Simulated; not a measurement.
# HfSeS monolayer, Janus under uniaxial strain along a, the zigzag direction, with the width clamped, part 2 of 3

Wanted: the shifts of the zone-centre modes of HfSeS monolayer, Janus with strain.

DFT LDA, scalar-relativistic, plane waves, PAW; PAW set soft_1.

So far: The starting structure; A rough relaxation first; Relaxation.

## (4) Tight relaxation

Phonons need small forces and stress, so the relaxation is finished with tight tolerances on 12×12×1 k points.

File input.yaml:

```yaml
crystal:
  lattice:
    - [3.6190735974, 0.0, 0.0]
    - [-1.8095367987, 3.1342096735, 0.0]
    - [0.0, 0.0, 30.0]
  atoms:
    - { symbol: Hf, position: [0.0, 0.0, 0.3347765706] }
    - { symbol: S, position: [0.3333333333, 0.6666666667, 0.380857134] }
    - { symbol: Se, position: [0.6666666667, 0.3333333333, 0.2810329621] }
  periodic: [true, true, false]
kpoints:
  mp_grid: { grid: [12, 12, 1] }
hamiltonian:
  xc: lda
  pseudopotentials: { kind: paw, paw: { folder: soft_1 }, xc_functional: pbe }
scf:
  occupations: { method: fixed }
output:
  forces: true
  stress: true
  eigenvalues: true
  write_density: true
  write_potential: true
  elf: true
  volumetric_format: npy
relax:
  adjacent_minimum: "off"
  f_tol: 0.001
  max_steps: 60
  cell: { stress_2d_tol: 0.002 }
```

Started as:

```bash
$ dft run input.yaml --threads 8 --pin off --max-ram 16384MiB --backend cpu --events-out ev --progress --plain --runs-dir out
```

Numbers of over 12 decimals in the logs are rounded to 6 here.

What it wrote:

```text
[...]
Crystal: 3 atoms, lattice volume = 340.288 Å³
Basis set: ecut = 420 eV, 6581 PW (Γ)
Bands: 29, of which v1, the nominal top of the filled ones, is band 24 counted from 1 (23 counted from 0)
Symmetry: 6 space group operations
[...]
k-points: 19 of 144 (time reversal used)
[...]
--- Relaxed structure (1 steps of the walk, 1 accepted, 1 SCFs on fresh bases) ---
[...]
cell:  # Å, volume = 340.2881 Å³
    - [3.619074, 0.0, 0.0]
    - [-1.809537, 3.134210, 0.0]
    - [0.0, 0.0, 30.0]
  atoms:
    - { symbol: Hf, position: [0.0, 0.0, 0.3347765706] }
    - { symbol: S, position: [0.333333, 0.666667, 0.380857134] }
    - { symbol: Se, position: [0.666667, 0.333333, 0.2810329621] }
[key lines of the parts left out:]
SCF converged after 11 iterations
Free energy (F): -21734.503954 eV
Fermi energy:    -5.795847 eV
P = ½ c Tr σ = -0.0004 N/m
```

Wall time 9.1 s (8 threads of Arm Neoverse V1, shared host); peak memory 0.87 GiB; 67 s of CPU time.

Little changed from the start: no atom moved by 0.005 Å and no cell edge by 0.1 %.

Valence density in the ac plane at fractional y = 0.000, with atoms of Hf within 0.2 Å of it. It is the smooth field of the valence electrons, not physical close to the nuclei.

Ten steps, logarithmic in the rise over the least value, from '0' (0 e/Å³) to '9' (22 e/Å³), each cell a mean:
```
00000000000000
00000000000000
00000000000000
00000000000000
00000000000000
00000000000000
00000000000000
00000000000000
00000000000000
00000000000000
00000000000000
00000000000000
00000000000000
00000000000000
00001111111000
98632111112479
87521111112357
00001111111000
00000000000000
00000000000000
00000000000000
00000000000000
00000000000000
00000000000000
```
Columns run along a (3.6 Å), rows up along c (30.0 Å). Atoms in or near the plane, at fractional coordinates: Hf at (0.00, 0.33).

Electrostatic potential energy in the ac plane at fractional y = 0.000, with atoms of Hf within 0.2 Å of it. With pseudopotentials it is smooth inside the atoms' cores, unlike the true potential.

Ten even steps from '0' (-19 eV) to '9' (0 eV), each cell a mean:
```
99999999999999
99999999999999
99999999999999
99999999999999
99999999999999
99999999999999
99999999999999
99999999999999
99999999999999
99999999999999
99999999999999
99999999999999
99999999999999
99999999999999
77888777778877
00013677652000
11124667664211
88888766678888
99999999999999
99999999999999
99999999999999
99999999999999
99999999999999
99999999999999
```
Columns run along a (3.6 Å; values clipped at the 3rd and 97th percentile), rows up along c (30.0 Å). Atoms in or near the plane, at fractional coordinates: Hf at (0.00, 0.33).

ELF in the ac plane at fractional y = 0.000, with atoms of Hf within 0.2 Å of it. It is the smooth field of the valence electrons, not physical close to the nuclei.

Values, 24 rows by 14 columns, each cell a mean:
```
0.00 0.00 0.00 0.00 0.00 0.00 0.00 0.00 0.00 0.00 0.00 0.00 0.00 0.00
0.00 0.00 0.00 0.00 0.00 0.00 0.00 0.00 0.00 0.00 0.00 0.00 0.00 0.00
0.00 0.00 0.00 0.00 0.00 0.00 0.00 0.00 0.00 0.00 0.00 0.00 0.00 0.00
0.00 0.00 0.00 0.00 0.00 0.00 0.00 0.00 0.00 0.00 0.00 0.00 0.00 0.00
0.00 0.00 0.00 0.00 0.00 0.00 0.00 0.00 0.00 0.00 0.00 0.00 0.00 0.00
0.00 0.00 0.00 0.00 0.00 0.00 0.00 0.00 0.00 0.00 0.00 0.00 0.00 0.00
0.00 0.00 0.00 0.00 0.00 0.00 0.00 0.00 0.00 0.00 0.00 0.00 0.00 0.00
0.00 0.00 0.00 0.00 0.00 0.00 0.00 0.00 0.00 0.00 0.00 0.00 0.00 0.00
0.00 0.00 0.00 0.00 0.00 0.00 0.00 0.00 0.00 0.00 0.00 0.00 0.00 0.00
0.00 0.00 0.00 0.00 0.00 0.00 0.00 0.00 0.00 0.00 0.00 0.00 0.00 0.00
0.00 0.00 0.00 0.00 0.00 0.00 0.00 0.00 0.00 0.00 0.00 0.00 0.00 0.00
0.00 0.00 0.00 0.00 0.00 0.00 0.00 0.00 0.00 0.00 0.00 0.00 0.00 0.00
0.00 0.00 0.00 0.00 0.00 0.01 0.01 0.01 0.01 0.00 0.00 0.00 0.00 0.00
0.01 0.01 0.02 0.06 0.13 0.21 0.28 0.30 0.26 0.19 0.11 0.05 0.02 0.01
0.05 0.07 0.15 0.35 0.56 0.70 0.75 0.76 0.74 0.67 0.53 0.28 0.12 0.06
0.68 0.65 0.55 0.34 0.24 0.34 0.46 0.50 0.43 0.30 0.24 0.41 0.58 0.66
0.49 0.47 0.41 0.32 0.33 0.44 0.53 0.56 0.51 0.41 0.31 0.34 0.43 0.48
0.07 0.09 0.19 0.39 0.57 0.68 0.72 0.73 0.71 0.66 0.54 0.32 0.16 0.08
0.01 0.01 0.02 0.07 0.14 0.23 0.31 0.33 0.29 0.21 0.12 0.05 0.02 0.01
0.00 0.00 0.00 0.00 0.00 0.01 0.01 0.01 0.01 0.01 0.00 0.00 0.00 0.00
0.00 0.00 0.00 0.00 0.00 0.00 0.00 0.00 0.00 0.00 0.00 0.00 0.00 0.00
0.00 0.00 0.00 0.00 0.00 0.00 0.00 0.00 0.00 0.00 0.00 0.00 0.00 0.00
0.00 0.00 0.00 0.00 0.00 0.00 0.00 0.00 0.00 0.00 0.00 0.00 0.00 0.00
0.00 0.00 0.00 0.00 0.00 0.00 0.00 0.00 0.00 0.00 0.00 0.00 0.00 0.00
```
Columns run along a (3.6 Å), rows up along c (30.0 Å). Atoms in or near the plane, at fractional coordinates: Hf at (0.00, 0.33).

The largest force component left is 0.22 meV/Å, within the tolerances set.

## (5) Zone-centre response at rest

Phonons follow from the second derivative of the energy, found here by linear response.

The modes at rest are the reference of the series.

input.yaml, as its differences from that of step 4:

```diff
@@ -18,13 +18,4 @@
 output:
-  forces: true
-  stress: true
   eigenvalues: true
-  write_density: true
-  write_potential: true
-  elf: true
-  volumetric_format: npy
-relax:
-  adjacent_minimum: "off"
-  f_tol: 0.001
-  max_steps: 60
-  cell: { stress_2d_tol: 0.002 }
+phonons:
+  method: dfpt
```

What it wrote:

```text
[...]
Crystal: 3 atoms, lattice volume = 340.288 Å³
Basis set: ecut = 420 eV, 6581 PW (Γ), exchange–correlation on 50×50×432 points (8 copies of the dense FFT grid, shifted against one another)
Bands: 29, of which v1, the nominal top of the filled ones, is band 24 counted from 1 (23 counted from 0)
Symmetry: 6 space group operations
k-points: 43 of 144 (irreducible under 2 space group operations, time reversal used)
[...]
SCF iter   1: F=—  HF=-21735.221775 eV  |F-HF|=—  |Δ(HF+E_count)|=         —  Δρ=2.04e-2  dr2=2.13e0  ethr=3.10e-3  ⟨swp⟩=6.9  Hψ=5916  notcnv=0  defer=121
[...]
SCF iter  14: F=-21734.503909 eV  HF=-21734.503909 eV  |F-HF|=1.31e-10  |Δ(HF+E_count)|=  1.46e-11  Δρ=4.39e-8  dr2=1.49e-11  ethr=1.00e-12  ⟨swp⟩=26.2  Hψ=12669  notcnv=0
SCF 1 converged in 14 iterations: F = -21734.503909 eV  dr2 = 1.49e-11
[...]
DFPT response loops at Γ: preconditioner auto → none (the input reference at scf.mixing.eps_inf says where Resta's filter doesn't serve); β = 0.50; Broyden in place of MSR1
SCF converged after 14 iterations
Free energy (F): -21734.503909 eV
[...]
Internal energy: -21734.503909 eV  (E = F + TS)
E sigma→0 (E₀):  -21734.503909 eV
Fermi energy:    -5.795895 eV
[...]
--- Band table (eV; the first three rows and the last of 43) ---
  k-point 0: bands = [... 20 lower, -8.8479, -7.2301, -5.7959, -5.7959, -4.3724, -4.3724, -3.7506, -1.2700, ... 1 higher]
  k-point 1: bands = [... 20 lower, -8.8091, -7.0457, -6.4375, -6.0657, -4.3323, -4.0586, -3.5387, -1.1437, ... 1 higher]
  k-point 2: bands = [... 20 lower, -8.7190, -7.6329, -6.7404, -6.5071, -4.5312, -3.5039, -3.1597, -1.5377, ... 1 higher]
  k-point 42: bands = [... 20 lower, -9.0687, -8.4801, -8.2818, -7.4812, -3.8381, -3.3089, -2.2548, -1.1472, ... 1 higher]
--- Phonons (Γ-DFPT): 6 representative perturbations + reference, on 43 of 144 k-points (Σ response iterations 27) ---
  k mesh reduced under 2 symmetry operations, with k and −k counted as one. Each operation leaves every solved perturbation unchanged. A smaller set is not used because it would not reduce the number of displacements times k-points to solve
  ASR residual: 1.783e-4 → 0.000e0 eV/Å²; symmetrization residual: 2.523e-5 eV/Å²
  ASR residual per site (eV/Å²): 2.57e-5 1.78e-4 7.60e-5
  Γ frequencies (cm⁻¹): 0.00 0.00 0.00 109.08 109.08 222.66 230.74 230.74 312.24
  non-analytic LO–TO correction: not included (Born effective charges unavailable; polar crystals: no LO–TO splitting at Γ)
```

Run time: 59 s. Hardware: 8 threads; peak memory 1.8 GiB; 7.3 min of CPU time.

Reading the cycles: dr2 is the Hartree energy of the density residual (eV), the measure of convergence; HF is the Harris–Foulkes estimate of the energy, which meets the free energy F at convergence.

This step gave:

| Item | Value |
| --- | --- |
| sum-rule residual before enforcement | 1.78e-4 eV/Å² |
| point group | 3m |
| highest optical mode at the zone centre (no LO-TO term) | 312.2 cm⁻¹ |
| lowest optical zone-centre mode | 109.1 cm⁻¹ |

Without the LO-TO term. Patterns of degenerate modes are one choice out of their space. Modes at Γ, with each element's share of the kinetic energy:

| mode | frequency (cm⁻¹) | symmetry | Hf % | S % | Se % |
| --- | --- | --- | --- | --- | --- |
| 1 | 0.0 | acoustic | 62 | 11 | 27 |
| 2 | 0.0 | acoustic | 62 | 11 | 27 |
| 3 | 0.0 | acoustic | 62 | 11 | 27 |
| 4 | 109.1 | E | 35 | 3 | 62 |
| 5 | 109.1 | E | 35 | 3 | 62 |
| 6 | 222.7 | A1 | 24 | 3 | 73 |
| 7 | 230.7 | E | 3 | 86 | 11 |
| 8 | 230.7 | E | 3 | 86 | 11 |
| 9 | 312.2 | A1 | 14 | 86 | 0 |

Displacements in mode 4 (109.1 cm⁻¹), the largest set to 1:
```
Hf1  0.00 -0.50  0.00
S2   0.00  0.34  0.00
Se3  0.00  1.00  0.00
```

Displacements in mode 6 (222.7 cm⁻¹), the largest set to 1:
```
Hf1  0.00  0.00 -0.38
S2   0.00  0.00 -0.34
Se3  0.00  0.00  1.00
```

Before it was imposed, the acoustic sum rule was missed by 1.8e-4 eV/Å². Small misses are needed for a sound result but don't prove that mesh and cutoff are converged. The lowest optical mode is real, 109 cm⁻¹.

## (6) A member of the series: uniaxial strain of +5 % along a, the zigzag direction, with the width clamped

The cell takes a uniaxial strain of +5 % along a, the zigzag direction, with the width clamped. The cell is held, and the atoms relax in it.

input.yaml, the sections that differ from step 5:

```yaml
crystal:
  lattice:
    - [3.8000272774, 0.0, 0.0]
    - [-1.9000136387, 3.1342096735, 0.0]
    - [0.0, 0.0, 30.0]
  atoms:
    - { symbol: Hf, position: [-0.0006905394, -0.0013810787, 0.3348492213] }
    - { symbol: S, position: [0.3367589032, 0.6735178063, 0.379709648] }
    - { symbol: Se, position: [0.6639316362, 0.3278632724, 0.2821077974] }
  periodic: [true, true, false]
scf:
  occupations: { method: gaussian, width: 0.02 }
output:
  forces: true
  stress: true
  eigenvalues: true
relax:
  adjacent_minimum: "off"
  f_tol: 0.001
  max_steps: 60
# kpoints, hamiltonian: as in step 5
# phonons: removed
```

What it wrote:

```text
[...]
--- Relaxed structure (6 steps of the walk, 5 accepted, 0 SCFs on fresh bases) ---
  F+E_penalty+E_count = -21734.43947159 eV   max|allowed force component| = 2.193e-4 eV/Å
  cell:  # Å, volume = 357.3025 Å³
    - [3.8000272774, 0.0, 0.0]
    - [-1.9000136387, 3.1342096735, 0.0]
    - [0.0, 0.0, 30.0]
  atoms:
    - { symbol: Hf, position: [-0.000881678, -0.00176336, 0.334873] }
    - { symbol: S, position: [0.337560, 0.675120, 0.379415] }
    - { symbol: Se, position: [0.663322, 0.326644, 0.282378] }
[key lines of the parts left out:]
SCF converged after 2 iterations
Free energy (F): -21734.439472 eV
Fermi energy:    -5.534496 eV
P = ½ c Tr σ = -2.0947 N/m
```

Elapsed: 34 s, on 8 threads; peak memory 1.1 GiB.

Relaxation path:

| step | energy less that of the first step (eV) | largest force component (eV/Å) |
| --- | --- | --- |
| 1 | 0.0000 | 0.0953 |
| 2 | 0.0013 | 0.1877 |
| 3 | -0.0009 | 0.0124 |
| 4 | -0.0009 | 0.0062 |
| 5 | -0.0009 | 0.0002 |
| 6 | -0.0009 | 0.0002 |

Relaxation step 2 was tried and not accepted.

The run keeps the 2 symmetry operations that it works with, so distortions that break them were not tested.

The atoms that moved most (Å):

| atom | dx | dy | dz | length |
| --- | --- | --- | --- | --- |
| S2 | 0.000 | 0.005 | -0.009 | 0.010 |
| Se3 | 0.000 | -0.004 | 0.008 | 0.009 |

The relaxed structure:

```cif
data_structure
_symmetry_space_group_name_H-M 'P 1'
_symmetry_Int_Tables_number 1
_cell_length_a 3.8000
_cell_length_b 3.6651
_cell_length_c 30.0000
_cell_angle_alpha 90.000
_cell_angle_beta 90.000
_cell_angle_gamma 121.225
_cell_volume 357.30
loop_
_atom_site_label
_atom_site_type_symbol
_atom_site_fract_x
_atom_site_fract_y
_atom_site_fract_z
_atom_site_occupancy
Hf1 Hf 0.99912 0.99824 0.33487 1
S2 S 0.33756 0.67512 0.37942 1
Se3 Se 0.66332 0.32664 0.28238 1
```

Numbers from this step:

```yaml
gap_on_the_k_mesh: 0.7028 eV
area_per_atom: 3.97 Å²
```

The largest force component left is 0.22 meV/Å.

## (7) Zone-centre modes of the member: uniaxial strain of +5 % along a, the zigzag direction, with the width clamped

The zone-centre modes follow for uniaxial strain of +5 % along a, the zigzag direction, with the width clamped.

input.yaml, the sections that differ from step 6:

```yaml
crystal:
  lattice:
    - [3.8000272774, 0.0, 0.0]
    - [-1.9000136387, 3.1342096735, 0.0]
    - [0.0, 0.0, 30.0]
  atoms:
    - { symbol: Hf, position: [-0.0008816778, -0.0017633557, 0.3348731422] }
    - { symbol: S, position: [0.3375598373, 0.6751196745, 0.3794154238] }
    - { symbol: Se, position: [0.6633218406, 0.3266436812, 0.2823781007] }
  periodic: [true, true, false]
scf:
  occupations: { method: fixed }
output:
  eigenvalues: true
phonons:
  method: dfpt
# kpoints, hamiltonian: as in step 6
# relax: removed
```

What it wrote:

```text
zone centre: on kpoints.mp_grid the ground state, and the responses unless they are solved on pairs of k-points, stand on 43 of the mesh's 144 k-points, reduced under 2 symmetry operations, with k and −k counted as one. Each operation leaves every solved displacement unchanged or reverses it
[...]
Crystal: 3 atoms, lattice volume = 357.302 Å³
Basis set: ecut = 420 eV, 6961 PW (Γ), exchange–correlation on 54×54×432 points (8 copies of the dense FFT grid, shifted against one another)
Bands: 29, of which v1, the nominal top of the filled ones, is band 24 counted from 1 (23 counted from 0)
Symmetry: 2 space group operations
k-points: 43 of 144 (time reversal used)
[...]
SCF iter   1: F=—  HF=-21735.215106 eV  |F-HF|=—  |Δ(HF+E_count)|=         —  Δρ=2.06e-2  dr2=2.38e0  ethr=3.10e-3  ⟨swp⟩=6.6  Hψ=5761  notcnv=0  defer=120
[...]
SCF iter  14: F=-21734.439453 eV  HF=-21734.439453 eV  |F-HF|=1.38e-10  |Δ(HF+E_count)|=  1.27e-10  Δρ=4.22e-8  dr2=6.96e-12  ethr=1.00e-12  ⟨swp⟩=26.2  Hψ=11594  notcnv=0
SCF 1 converged in 14 iterations: F = -21734.439453 eV  dr2 = 6.96e-12
[...]
SCF converged after 14 iterations
Free energy (F): -21734.439453 eV
[...]
Internal energy: -21734.439453 eV  (E = F + TS)
E sigma→0 (E₀):  -21734.439453 eV
Fermi energy:    -5.885717 eV
[...]
--- Band table (eV; the first three rows and the last of 43) ---
  k-point 0: bands = [... 20 lower, -8.9077, -7.1248, -6.1546, -5.8857, -4.7130, -4.3568, -3.7534, -1.4082, ... 1 higher]
  k-point 1: bands = [... 20 lower, -9.1095, -6.9459, -6.4609, -6.4311, -4.3957, -4.3722, -3.5420, -1.2565, ... 1 higher]
  k-point 2: bands = [... 20 lower, -9.0527, -7.5892, -6.8902, -6.6360, -4.5444, -3.8333, -3.2157, -1.6057, ... 1 higher]
  k-point 42: bands = [... 20 lower, -9.1270, -8.5204, -8.1560, -7.4025, -3.9119, -3.3074, -2.9873, -1.1882, ... 1 higher]
[...]
ASR residual: 5.936e-5 → 0.000e0 eV/Å²; symmetrization residual: 4.767e-6 eV/Å²
  ASR residual per site (eV/Å²): 5.94e-5 5.29e-5 4.52e-5
  Γ frequencies (cm⁻¹): 0.00 0.00 0.00 100.25 110.19 213.69 223.33 228.35 296.78
[...]
```

It took 83 s on 8 threads; peak memory 1.9 GiB; 10 min of CPU time.

Numbers from this step:

```yaml
sum_rule_residual_before_enforcement: 5.94e-5 eV/Å²
point_group: m
highest_optical_mode_at_the_zone_centre_no_lo_to_term: 296.8 cm⁻¹
lowest_optical_zone_centre_mode: 100.2 cm⁻¹
```

Without the LO-TO term. Patterns of degenerate modes are one choice out of their space. The modes at Γ (shares of kinetic energy by element, %):

| mode | frequency (cm⁻¹) | symmetry | Hf % | S % | Se % |
| --- | --- | --- | --- | --- | --- |
| 1 | 0.0 | acoustic | 62 | 11 | 27 |
| 2 | 0.0 | acoustic | 62 | 11 | 27 |
| 3 | 0.0 | acoustic | 62 | 11 | 27 |
| 4 | 100.2 | A'' | 36 | 4 | 60 |
| 5 | 110.2 | A' | 36 | 4 | 60 |
| 6 | 213.7 | A' | 24 | 3 | 72 |
| 7 | 223.3 | A'' | 2 | 85 | 13 |
| 8 | 228.3 | A' | 3 | 85 | 13 |
| 9 | 296.8 | A' | 14 | 86 | 0 |

The lowest optical mode is real, 100 cm⁻¹, and the highest lies at 296.8 cm⁻¹.

Between step 5 and this run (strain 5 %) the value for the highest optical mode at the zone centre (no LO-TO term) moves from 312 cm⁻¹ to 297 cm⁻¹ (-5 %).

## (8) A member of the series: uniaxial strain of -3 % along a, the zigzag direction, with the width clamped

The cell takes a uniaxial strain of -3 % along a, the zigzag direction, with the width clamped. The cell is held, and the atoms relax in it.

input.yaml, the sections that differ from step 7:

```yaml
crystal:
  lattice:
    - [3.5105013894, 0.0, 0.0]
    - [-1.7552506947, 3.1342096735, 0.0]
    - [0.0, 0.0, 30.0]
  atoms:
    - { symbol: Hf, position: [0.000333457, 0.0006669139, 0.3347522198] }
    - { symbol: S, position: [0.3314896634, 0.6629793267, 0.3814159173] }
    - { symbol: Se, position: [0.6681768797, 0.3363537594, 0.2804985296] }
  periodic: [true, true, false]
scf:
  occupations: { method: gaussian, width: 0.02 }
output:
  forces: true
  stress: true
  eigenvalues: true
relax:
  adjacent_minimum: "off"
  f_tol: 0.001
  max_steps: 60
# kpoints, hamiltonian: as in step 7
# phonons: removed
```

What it wrote:

```text
[...]
Crystal: 3 atoms, lattice volume = 330.079 Å³
Basis set: ecut = 420 eV, 6375 PW (Γ)
Bands: 29, of which v1, the nominal top of the filled ones, is band 24 counted from 1 (23 counted from 0)
Symmetry: 2 space group operations
[...]
k-points: 43 of 144 (time reversal used)
[...]
--- Relaxed structure (6 steps of the walk, 5 accepted, 0 SCFs on fresh bases) ---
  F+E_penalty+E_count = -21734.47693688 eV   max|allowed force component| = 2.794e-5 eV/Å
  cell:  # Å, volume = 330.0794 Å³
    - [3.5105013894, 0.0, 0.0]
    - [-1.7552506947, 3.1342096735, 0.0]
    - [0.0, 0.0, 30.0]
  atoms:
    - { symbol: Hf, position: [0.000495582, 0.000991164, 0.334744] }
    - { symbol: S, position: [0.330537, 0.661073, 0.381691] }
    - { symbol: Se, position: [0.668968, 0.337935, 0.280232] }
[key lines of the parts left out:]
SCF converged after 5 iterations
Free energy (F): -21734.476937 eV
Fermi energy:    -5.447844 eV
P = ½ c Tr σ = 1.5496 N/m
```

It took 37 s on 8 threads; peak memory 1 GiB; 4.8 min of CPU time.

The steps of the relaxation:

| step | energy less that of the first step (eV) | largest force component (eV/Å) |
| --- | --- | --- |
| 1 | 0.0000 | 0.1070 |
| 2 | 0.0005 | 0.1737 |
| 3 | -0.0011 | 0.0109 |
| 4 | -0.0011 | 0.0050 |
| 5 | -0.0011 | 0.0013 |
| 6 | -0.0011 | 0.0000 |

Relaxation step 2 was tried and not accepted.

Forces are held to the 2 operations that the run works with; a distortion that breaks them can't arise in this run.

The atoms that moved most (Å):

| atom | dx | dy | dz | length |
| --- | --- | --- | --- | --- |
| S2 | 0.000 | -0.006 | 0.008 | 0.010 |
| Se3 | 0.000 | 0.005 | -0.008 | 0.009 |

The relaxed structure:

```cif
data_structure
_symmetry_space_group_name_H-M 'P 1'
_symmetry_Int_Tables_number 1
_cell_length_a 3.5105
_cell_length_b 3.5922
_cell_length_c 30.0000
_cell_angle_alpha 90.000
_cell_angle_beta 90.000
_cell_angle_gamma 119.250
_cell_volume 330.08
loop_
_atom_site_label
_atom_site_type_symbol
_atom_site_fract_x
_atom_site_fract_y
_atom_site_fract_z
_atom_site_occupancy
Hf1 Hf 0.00050 0.00099 0.33474 1
S2 S 0.33054 0.66107 0.38169 1
Se3 Se 0.66897 0.33794 0.28023 1
```

Numbers from this step:

```
gap on the k-mesh : 0.1611 eV
area per atom     : 3.668 Å²
```

The largest force component left is 0.12 meV/Å.

(Part 2 of 3 ends here.)

[Logs are printed without paths, hosts, clocks, repeated set-up lines and the standing remarks that a program may print on its own settings, such as how far it seeks lower states.]

[Hosts, paths, dates, database ids (printed as entryN), source tags and the programs' standing remarks are cut or masked in the printed files.]
